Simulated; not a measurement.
Records of electronic-structure calculations.

### Simulated STM of Pt(511)

The cell holds 11 atoms: 11 Pt. Its edges and angles: a = 2.772 Å, b = 7.334 Å, c = 24.544 Å, α = 90.0°, β = 90.0°, γ = 100.9°. Vacuum lies along c.

```xyz
11
Lattice="2.7719 0.0000 0.0000 -1.3859 7.2015 0.0000 0.0000 0.0000 24.5440" Properties=species:S:1:pos:R:3
Pt    1.3859    0.8002    8.5000
Pt    1.3859    3.4674    9.2544
Pt    1.3859    6.1346   10.0088
Pt   -0.0016    1.6182   10.7988
Pt   -0.0010    4.3282   11.5382
Pt   -0.0030    7.0317   12.3798
Pt    1.3799    2.4274   13.1373
Pt    1.3814    5.1650   13.8022
Pt   -0.0076    0.7382   14.8825
Pt   -0.0050    3.3481   15.3931
Pt   -0.0078    5.9376   16.0448
```

```
method                                                                : plane-wave DFT, PBE, built-in PAW; Tersoff-Hamann images (and 2 further levels or steps)
program                                                               : unnamed code
settings of one run                                                   : cutoff 420 eV, 22×8×1 k-mesh, Fermi-Dirac occupations, smearing width 0.05 eV, surface Pt(511), biases (-0.1, -0.5, -1, 0.1, 0.5, 1) V, heights (3.5) Å, PAW set soft 2
cost                                                                  : 4 runs, 14 min in all on 4 threads of Arm Neoverse V1, shared host (the runs of this entry)
notes                                                                 : The program’s warnings: xc potential rough in thin density. Windows of 0.1 eV or less hold few states of the mesh, so their images are sensitive to sampling. The in-plane cell was held at the value typed in, not relaxed. Spin-orbit coupling is left out, which matters for the bands of elements this heavy.
work function                                                         : 5.57 eV
filled states, sample bias -0.1 V, setpoint the mean density at 3.5 Å : corrugation 0.95 Å, highest over Pt
filled states, sample bias -0.5 V, setpoint the mean density at 3.5 Å : corrugation 0.97 Å, highest over Pt
filled states, sample bias -1 V, setpoint the mean density at 3.5 Å   : corrugation 0.92 Å, highest over Pt
empty states, sample bias +0.1 V, setpoint the mean density at 3.5 Å  : corrugation 0.98 Å, highest over Pt
empty states, sample bias +0.5 V, setpoint the mean density at 3.5 Å  : corrugation 0.93 Å, highest over Pt
empty states, sample bias +1 V, setpoint the mean density at 3.5 Å    : corrugation 0.80 Å, highest over Pt
```

The bright spots lie over Pt in the filled states and over Pt in the empty states, with corrugations from 0.80 to 0.98 Å. Between 3 and 5 Å the density falls as exp(−2κz) with κ from 1.20 to 1.35 Å⁻¹, so the current drops by a factor of 11 to 15 per ångström.

[Logs are printed without paths, hosts, clocks, repeated set-up lines and the standing remarks that a program may print on its own settings, such as how far it seeks lower states.]

[Hosts, paths, dates, database ids (printed as entryN), source tags and the programs' standing remarks are cut or masked in the printed files.]
